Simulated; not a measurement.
# Thickness series of a Hf/GaN/NbN junction, part 3 of 6

How fast does the current through Hf/GaN/NbN fall with each added layer? The lower electrode is Hf hcp(0001), the upper one NbN rock salt(111); the barrier is GaN zinc blende(111) (whole bilayers). In the first transport cell, after relaxation, the nearest pair of electrode and barrier is Hf–N at 2.48 Å, at a slant, at the lower face and N–Ga at 2.46 Å, at a slant, at the upper one. All share a net of side 3.209 Å, which strains the lower electrode by +0.3 %, the upper one by +2.7 % and the barrier by -0.3 %, against typed lattice constants near PBE's. The first steps treat the bulk electrodes alone.

PBE DFT, plane waves, PAW files (the session's first sound run).

So far. Step 4 (Relaxation): The largest force component on a free atom ends at 0.040 eV/Å. At one or more of this run's solves the program warned of density in the dipole ramp over its bound, where dipole, forces and levels can be off.

## (5) The open system: T(E)

This step: PBE DFT, plane waves, PAW files; ballistic transmission by layer matching between semi-infinite leads.

System of this step: Hf/GaN/NbN. The cell holds 32 atoms: 11 Hf, 11 N, 3 Ga and 7 Nb. Cell: a = 3.209 Å, b = 3.209 Å, c = 65.915 Å, α = 90.0°, β = 90.0°, γ = 120.0°. Regions: left electrode, 11 atoms (11 Hf); barrier, 6 atoms (3 N and 3 Ga); right electrode, 15 atoms (8 N and 7 Nb). Vacuum lies along c.

The relaxed core is set between ideal electrode layers (this cell holds 6 atomic planes between the electrodes; where that differs from the relaxed slab, whole periods were copied in or cut out without a new relaxation), which the solver continues as semi-infinite leads. A wide energy window on a coarse mesh (12×12) shows where the Fermi level lies against the barrier's bands; the projected density of states shows how far the metals' states reach in.

Input file input.yaml:

```yaml
crystal:
  lattice:
    - [3.209, 0.0, 0.0]
    - [-1.6045, 2.7790755207, 0.0]
    - [0.0, 0.0, 65.9147870307]
  atoms:
    - { symbol: Hf, position: [0.33333333, 0.66666667, 0.1061977185] }
    - { symbol: Hf, position: [0.0, 0.0, 0.1446466285] }
    - { symbol: Hf, position: [0.33333333, 0.66666667, 0.1830955384] }
    - { symbol: Hf, position: [0.0, 0.0, 0.2215444483] }
    - { symbol: Hf, position: [0.33333333, 0.66666667, 0.2599933582] }
    - { symbol: Hf, position: [0.0, 0.0, 0.2984422682] }
    - { symbol: Hf, position: [0.33333333, 0.66666667, 0.3368911781] }
    - { symbol: Hf, position: [0.0, 0.0, 0.375340088] }
    - { symbol: Hf, position: [0.33333333, 0.66666667, 0.4137889979] }
    - { symbol: Hf, position: [0.0, 0.0, 0.4522379079] }
    - { symbol: Hf, position: [0.33333333, 0.66666667, 0.489119952] }
    - { symbol: "N", position: [0.66666667, 0.33333333, 0.5141701652] }
    - { symbol: Ga, position: [0.0, 0.0, 0.5265773711] }
    - { symbol: "N", position: [0.0, 0.0, 0.5556032227] }
    - { symbol: Ga, position: [0.33333333, 0.66666667, 0.5665811108] }
    - { symbol: "N", position: [0.33333333, 0.66666667, 0.5956596918] }
    - { symbol: Ga, position: [0.66666667, 0.33333333, 0.6070386054] }
    - { symbol: "N", position: [0.0, 0.0, 0.631659295] }
    - { symbol: Nb, position: [0.33333333, 0.66666667, 0.6493830637] }
    - { symbol: "N", position: [0.66666667, 0.33333333, 0.668184542] }
    - { symbol: Nb, position: [0.0, 0.0, 0.6869860203] }
    - { symbol: "N", position: [0.33333333, 0.66666667, 0.7057874986] }
    - { symbol: Nb, position: [0.66666667, 0.33333333, 0.7245889769] }
    - { symbol: "N", position: [0.0, 0.0, 0.7433904552] }
    - { symbol: Nb, position: [0.33333333, 0.66666667, 0.7621919335] }
    - { symbol: "N", position: [0.66666667, 0.33333333, 0.7809934117] }
    - { symbol: Nb, position: [0.0, 0.0, 0.79979489] }
    - { symbol: "N", position: [0.33333333, 0.66666667, 0.8185963683] }
    - { symbol: Nb, position: [0.66666667, 0.33333333, 0.8373978466] }
    - { symbol: "N", position: [0.0, 0.0, 0.8561993249] }
    - { symbol: Nb, position: [0.33333333, 0.66666667, 0.8750008032] }
    - { symbol: "N", position: [0.66666667, 0.33333333, 0.8938022815] }
kpoints:
  mp_grid: { grid: [12, 12, 1] }
scf:
  occupations: { method: fermi_dirac, width: 0.1 }
  max_iter: 150
hamiltonian:
  xc: pbe
output:
  transmission:
    kmesh: [12, 12]
    e_range: [-2.5, 2.5]
    de: 0.1
    leads: [[4, 6], [24, 26]]
  dos: { projected: true, e_range: [-6, 5], de: 0.05 }
  write_potential: true
  write_density: true
  volumetric_format: npy
  elf: true
```

Launch:

```console
$ dft run input.yaml --threads 4 --pin off --max-ram 10240MiB --backend cpu --events-out ev --progress --plain --runs-dir out
```

Numbers of over 12 decimals in the logs are rounded to 6 here.

The log of the run:

```text
[...]
Crystal: 32 atoms, lattice volume = 587.832 Å³
Basis set: ecut = 420 eV, 11657 PW (Γ)
Bands: 283, of which v1, the nominal top of the filled ones, is band 236 counted from 1 (235 counted from 0)
Symmetry: 6 space group operations
[...]
k-points: 19 of 144 (time reversal used)
[...]
SCF iter   1: F=—  HF=-220390.763111 eV  |F-HF|=—  |Δ(HF+E_count)|=         —  Δρ=2.71e-2  dr2=1.74e3  ethr=1.77e-3  ⟨swp⟩=7.1  Hψ=21064  notcnv=0  defer=31
[...]
SCF iter  12: F=-220387.657559 eV  HF=-220387.657559 eV  |F-HF|=1.85e-8  |Δ(HF+E_count)|=   1.94e-8  Δρ=1.28e-6  dr2=3.48e-8  ethr=2.12e-11  ⟨swp⟩=3.0  Hψ=11645  notcnv=0
SCF 1 converged in 12 iterations: F = -220387.657559 eV  dr2 = 3.48e-8
[...]
transmission: 128 of 1254 steps passed
transmission: 251 of 1254 steps passed
[...]
transmission: 1254 of 1254 steps passed
WARN: The output density's exchange-correlation potential varies sharply where the density is thin. Do not read a vacuum level from v_tot or v_xc, or from such a field of the output density. On a cell that repeats whose density bears no net charge and no dipole along the vacuum's axis use v_es (v_loc + v_h of the components); under efield.dipole_correction with no amplitude use v_es + v_field, which holds any externa [...]
SCF converged after 12 iterations
Free energy (F): -220387.657559 eV
[...]
Internal energy: -220387.085646 eV  (E = F + TS)
E sigma→0 (E₀):  -220387.371603 eV
Entropy (-TS):   -0.571913 eV (-17.872 meV/atom)
Fermi energy:    13.908939 eV
[...]
--- Band table (eV; the first three rows and the last of 19) ---
  k-point 0: bands = [... 232 lower, 13.9037, 13.9813, 14.0302, 14.1570, 14.2863, 14.3414, 14.3664, 14.3664, ... 43 higher]
  k-point 1: bands = [... 232 lower, 13.8047, 13.9298, 13.9802, 14.0781, 14.1802, 14.2484, 14.2668, 14.3987, ... 43 higher]
  k-point 2: bands = [... 232 lower, 13.7496, 13.7841, 13.8982, 13.9353, 13.9916, 14.0229, 14.0738, 14.1592, ... 43 higher]
  k-point 18: bands = [... 232 lower, 13.5861, 13.6818, 13.6890, 13.7020, 13.7576, 13.7617, 13.8665, 13.9065, ... 43 higher]
--- Transmission ---
  basis      : 85 plane waves across, 66 finite elements along
  points     : 19, standing for a mesh of 12 x 12
  energies   : 51 from -2.500000 to 2.500000 eV about the Fermi level, 0.100000 eV apart; the leads are filled to 0.000000 eV, and channels, transmission and decay are at 0.000000 eV
  crystal 0  : Hf2, at the sites [4, 6], period 5.0687 Å, over 25.34 Å; its Hamiltonian steps by up to 88.2 meV: too much for a lead, lay more layers or, if its atoms are ordered, name the step of that order
    offset         : up to 0.0000 Å between an atom of the period and one for which it stands
    channels       : 7.083333e-1 a spin
    conductance    : none, the energies end too early or step too widely for 300 K: set another output.transmission.e_range or a lower de, or, where they end at an eighth of basis.ecutwfc, a higher one
    slowest decay  : 0.1044 /Å at (0.1667, 0.0833)
  crystal 1  : Nb1N1, at the sites [24, 26], period 2.4786 Å, over 17.35 Å; its Hamiltonian steps by up to 37.1 meV: too much for a lead, lay more layers or, if its atoms are ordered, name the step of that order
[...]
channels       : 1.847222e0 a spin
[...]
junction   : crystal 0 to crystal 1, 19.10 to 50.13 Å
    transmission   : 1.286577e-2 a spin
[...]
```

Wall time 6.8 min (4 threads of Arm Neoverse V1, shared host); peak memory 5.5 GiB; 27 min of CPU time.

Reading the cycles: dr2 is the Hartree energy of the density residual (eV), the measure of convergence; HF is the Harris–Foulkes estimate of the energy, which meets the free energy F at convergence.

This run has no spin polarisation although its electron count is odd.

Numbers from this step:

- free energy: -220387.6576 eV
- Fermi energy: 13.91 eV
- level to which the leads are filled: 0 eV from the Fermi level
- transmission at the Fermi level (a spin, zone mean): 0.01287
- channels of the lower lead: 0.7083
- channels of the upper lead: 1.847
- potential step in the lower lead: 88.2 meV
- potential step in the upper lead: 37.1 meV

One spin. Table of transmission, zone mean by energy, zero at the Fermi level:

| energy (eV) | transmission, zone mean |
| --- | --- |
| -2.50 | 0.0101 |
| -2.30 | 0.00158 |
| -2.00 | 0.00244 |
| -1.80 | 0.00262 |
| -1.50 | 0.00214 |
| -1.30 | 0.00136 |
| -1.10 | 0.00190 |
| -0.80 | 0.00359 |
| -0.60 | 0.00104 |
| -0.40 | 9.4e-4 |
| -0.10 | 0.00721 |
| 0.00 | 0.0129 |
| 0.10 | 0.0186 |
| 0.30 | 0.0440 |
| 0.40 | 0.0109 |
| 0.60 | 0.0466 |
| 0.80 | 0.0789 |
| 1.10 | 0.0489 |
| 1.30 | 0.0459 |
| 1.50 | 0.0618 |
| 1.60 | 0.0849 |
| 1.80 | 0.0887 |
| 2.00 | 0.139 |
| 2.30 | 0.138 |
| 2.50 | 0.166 |

One spin. Table of open channels, zone mean by energy, zero at the Fermi level:

| energy (eV) | lower lead | upper lead |
| --- | --- | --- |
| -2.50 | 0.708 | 0.729 |
| -2.40 | 0.708 | 0.729 |
| -2.20 | 0.458 | 0.938 |
| -2.10 | 0.562 | 0.951 |
| -2.00 | 0.535 | 0.951 |
| -1.80 | 0.451 | 1.16 |
| -1.70 | 0.368 | 1.24 |
| -1.60 | 0.576 | 1.24 |
| -1.40 | 0.882 | 1.33 |
| -1.30 | 1.02 | 1.33 |
| -1.10 | 1.52 | 1.5 |
| -1.00 | 1.48 | 1.42 |
| -0.90 | 1.60 | 1.42 |
| -0.70 | 1.21 | 1.71 |
| -0.60 | 0.875 | 1.79 |
| -0.50 | 0.333 | 1.79 |
| -0.30 | 0.5 | 1.88 |
| -0.20 | 0.736 | 1.96 |
| -0.10 | 0.569 | 1.83 |
| 0.00 | 0.708 | 1.85 |
| 0.10 | 0.75 | 1.97 |
| 0.20 | 0.875 | 1.97 |
| 0.30 | 1.12 | 1.89 |
| 0.50 | 1.22 | 2.14 |
| 0.60 | 1.47 | 2.43 |
| 0.70 | 1.51 | 2.51 |
| 0.90 | 1.42 | 2.51 |
| 1.00 | 1.37 | 2.53 |
| 1.10 | 1.12 | 2.74 |
| 1.30 | 0.854 | 2.76 |
| 1.40 | 0.896 | 2.89 |
| 1.60 | 1.18 | 3.08 |
| 1.70 | 1.24 | 2.98 |
| 1.80 | 1.16 | 3.27 |
| 2.00 | 1.02 | 3.02 |
| 2.10 | 1.03 | 2.73 |
| 2.20 | 1.03 | 2.60 |
| 2.40 | 0.951 | 2.03 |
| 2.50 | 1.03 | 1.87 |

Transmission over k1 and k2. At 0.0000 eV from the Fermi level.

Ten even steps from '_' (0.000) to '@' (0.267):
```
________________________
________________________
________________________
________..__..__________
__________%%%%__________
________..%%@@%%..______
____________%%%%________
____________..__..______
________________________
________________________
________________________
________________________
```
Columns: k1 (b1) from -0.5 to 0.417; rows upwards: k2 (b2) from -0.5 to 0.417.

Open channels of the lower lead over k1 and k2. At 0.0000 eV from the Fermi level.

Values, 12 rows by 12 columns:
```
0.00 0.00 0.00 0.00 0.00 0.00 0.00 0.00 2.00 2.00 2.00 2.00
2.00 0.00 0.00 0.00 0.00 0.00 0.00 0.00 2.00 2.00 2.00 2.00
2.00 0.00 0.00 0.00 0.00 0.00 0.00 0.00 0.00 2.00 2.00 2.00
2.00 0.00 0.00 0.00 1.00 1.00 1.00 0.00 0.00 0.00 2.00 2.00
0.00 0.00 0.00 0.00 1.00 2.00 2.00 1.00 0.00 0.00 0.00 0.00
0.00 0.00 0.00 0.00 1.00 2.00 2.00 2.00 1.00 0.00 0.00 0.00
0.00 0.00 0.00 0.00 0.00 1.00 2.00 2.00 1.00 0.00 0.00 0.00
2.00 2.00 2.00 0.00 0.00 0.00 1.00 1.00 1.00 0.00 0.00 0.00
2.00 2.00 2.00 2.00 0.00 0.00 0.00 0.00 0.00 0.00 0.00 0.00
2.00 2.00 2.00 2.00 2.00 0.00 0.00 0.00 0.00 0.00 0.00 0.00
0.00 2.00 2.00 2.00 2.00 0.00 0.00 0.00 0.00 0.00 0.00 0.00
0.00 0.00 2.00 2.00 2.00 0.00 0.00 0.00 2.00 2.00 2.00 0.00
```
Columns: k1 (b1) from -0.5 to 0.417; rows upwards: k2 (b2) from -0.5 to 0.417.

Open channels of the upper lead over k1 and k2. At 0.0000 eV from the Fermi level.

Ten even steps from '_' (1.00) to '@' (5.00):
```
____::____::____________
__::::::::::::::____++__
::__::++++++++::__::____
____::++++++++++::______
__::::++++++++++++::::__
____::++++++@@++++++::__
____::::++++++++++++::::
________::++++++++++::__
::____::__::++++++++::__
____++____::::::::::::::
______________::____::__
______::__________::____
```
Columns: k1 (b1) from -0.5 to 0.417; rows upwards: k2 (b2) from -0.5 to 0.417.

Projected DOS an atom over height of the atomic layer and energy from the Fermi level. Layers: Hf Hf Hf Hf Hf Hf Hf Hf Hf Hf Hf N Ga N Ga N Ga N Nb N Nb N Nb N Nb N Nb N Nb N Nb N; projections on atoms miss part of the total, and the computed bands can run out at the top of the range; a column is the mean of 2 neighbouring layers, the last of those left over.

Ten even steps from '0' (0.01 states/eV) to '9' (1.71 states/eV), each cell a mean:
```
4222232100122221
5333331112454469
6433431137656656
6767651127565554
6787751016655454
9989931004444433
8999720003334322
8444520002222222
6333310002222222
7999930001222221
8677530001211123
3444420000111117
4554640000111118
5455410210011115
4333411441000002
3444412452000003
2222202231000003
1111123221000000
1111144321112110
0111143222333431
0000043234444561
0000022129899892
```
Columns: height of the atomic layer (Å) from 8.27 to 58.3 (not evenly spaced); rows upwards: energy from the Fermi level (eV) from -6 to 3.2.

Valence density in the ca plane at fractional y = 0.667, with atoms of Hf and Ga and N and Nb within 0.2 Å of it. It is the smooth field of the valence electrons, not physical close to the nuclei.

Ten steps, logarithmic in the rise over the least value, from '0' (0 e/Å³) to '9' (24 e/Å³), each cell a mean:
```
22110112110000111111221111122222111122222211
22110112100000111111221111222222111123222211
11100011111011221101111222111111112112111112
00000012442123432000113554211111234321111124
00000015995235542100025665310001355431000146
00000015996245552100025666310001355531000246
00000013553224432000024554211011244321101135
11100011211011221101112222111111122211111112
```
Columns run along c (16.0 Å, from fractional 0.52 to 0.76 of the cell), rows up along a (3.2 Å). Atoms in or near the plane, at fractional coordinates: Ga at (0.57, 0.33), N at (0.60, 0.33), Nb at (0.65, 0.33), N at (0.71, 0.33).

Electrostatic potential energy in the ca plane at fractional y = 0.667, with atoms of Hf and Ga and N and Nb within 0.2 Å of it. With pseudopotentials it is smooth inside the atoms' cores, unlike the true potential.

Values in eV, 5 rows by 16 columns, each cell a mean:
```
 14  12  13  -1   7  14  12  12   4  11  13  13  15   8   9  14
  9   4  13   5  10   8   4  11   8  12  12   8  14  10  11  14
-10 -21   9  14  14 -11 -21   8  13  13   1  -8   1  -9  15   8
-14 -23   8  15  14 -15 -23   7  13  13  -1  -9  -6 -18  15   6
  2  -7  12   9  12   1  -7  11  10  13   8   1  12   8  13  12
```
Columns run along c (16.0 Å, from fractional 0.40 to 0.64 of the cell; values clipped at the 3rd and 97th percentile), rows up along a (3.2 Å). Atoms in or near the plane, at fractional coordinates: Hf at (0.41, 0.33), Hf at (0.49, 0.33), Ga at (0.57, 0.33), N at (0.60, 0.33).

ELF in the ca plane at fractional y = 0.667, with atoms of Hf and Ga and N and Nb within 0.2 Å of it. It is the smooth field of the valence electrons, not physical close to the nuclei.

Values, 5 rows by 16 columns, each cell a mean:
```
0.35 0.27 0.32 0.27 0.21 0.41 0.20 0.51 0.32 0.24 0.59 0.28 0.10 0.20 0.20 0.61
0.24 0.25 0.27 0.19 0.23 0.26 0.22 0.37 0.29 0.20 0.45 0.23 0.29 0.42 0.18 0.44
0.47 0.71 0.32 0.47 0.52 0.48 0.71 0.16 0.14 0.09 0.18 0.12 0.60 0.69 0.22 0.17
0.56 0.78 0.36 0.61 0.60 0.57 0.78 0.16 0.09 0.07 0.16 0.09 0.61 0.57 0.23 0.18
0.27 0.40 0.26 0.23 0.31 0.28 0.38 0.24 0.23 0.15 0.32 0.20 0.46 0.62 0.19 0.30
```
Columns run along c (16.0 Å, from fractional 0.40 to 0.64 of the cell), rows up along a (3.2 Å). Atoms in or near the plane, at fractional coordinates: Hf at (0.41, 0.33), Hf at (0.49, 0.33), Ga at (0.57, 0.33), N at (0.60, 0.33).

At the Fermi level the transmission is 0.013, as a zone mean for one spin on this coarse mesh. At the Fermi level the layers of this cell's barrier hold from 0.0087 to 0.070 states an eV and atom. In the worse lead the potential repeats within 88 meV, which the program flags as too much for a lead, so G carries that doubt.

(Continued in part 4 of 6.)

[Logs are printed without paths, hosts, clocks, repeated set-up lines and the standing remarks that a program may print on its own settings, such as how far it seeks lower states.]

[Hosts, paths, dates, database ids (printed as entryN), source tags and the programs' standing remarks are cut or masked in the printed files.]
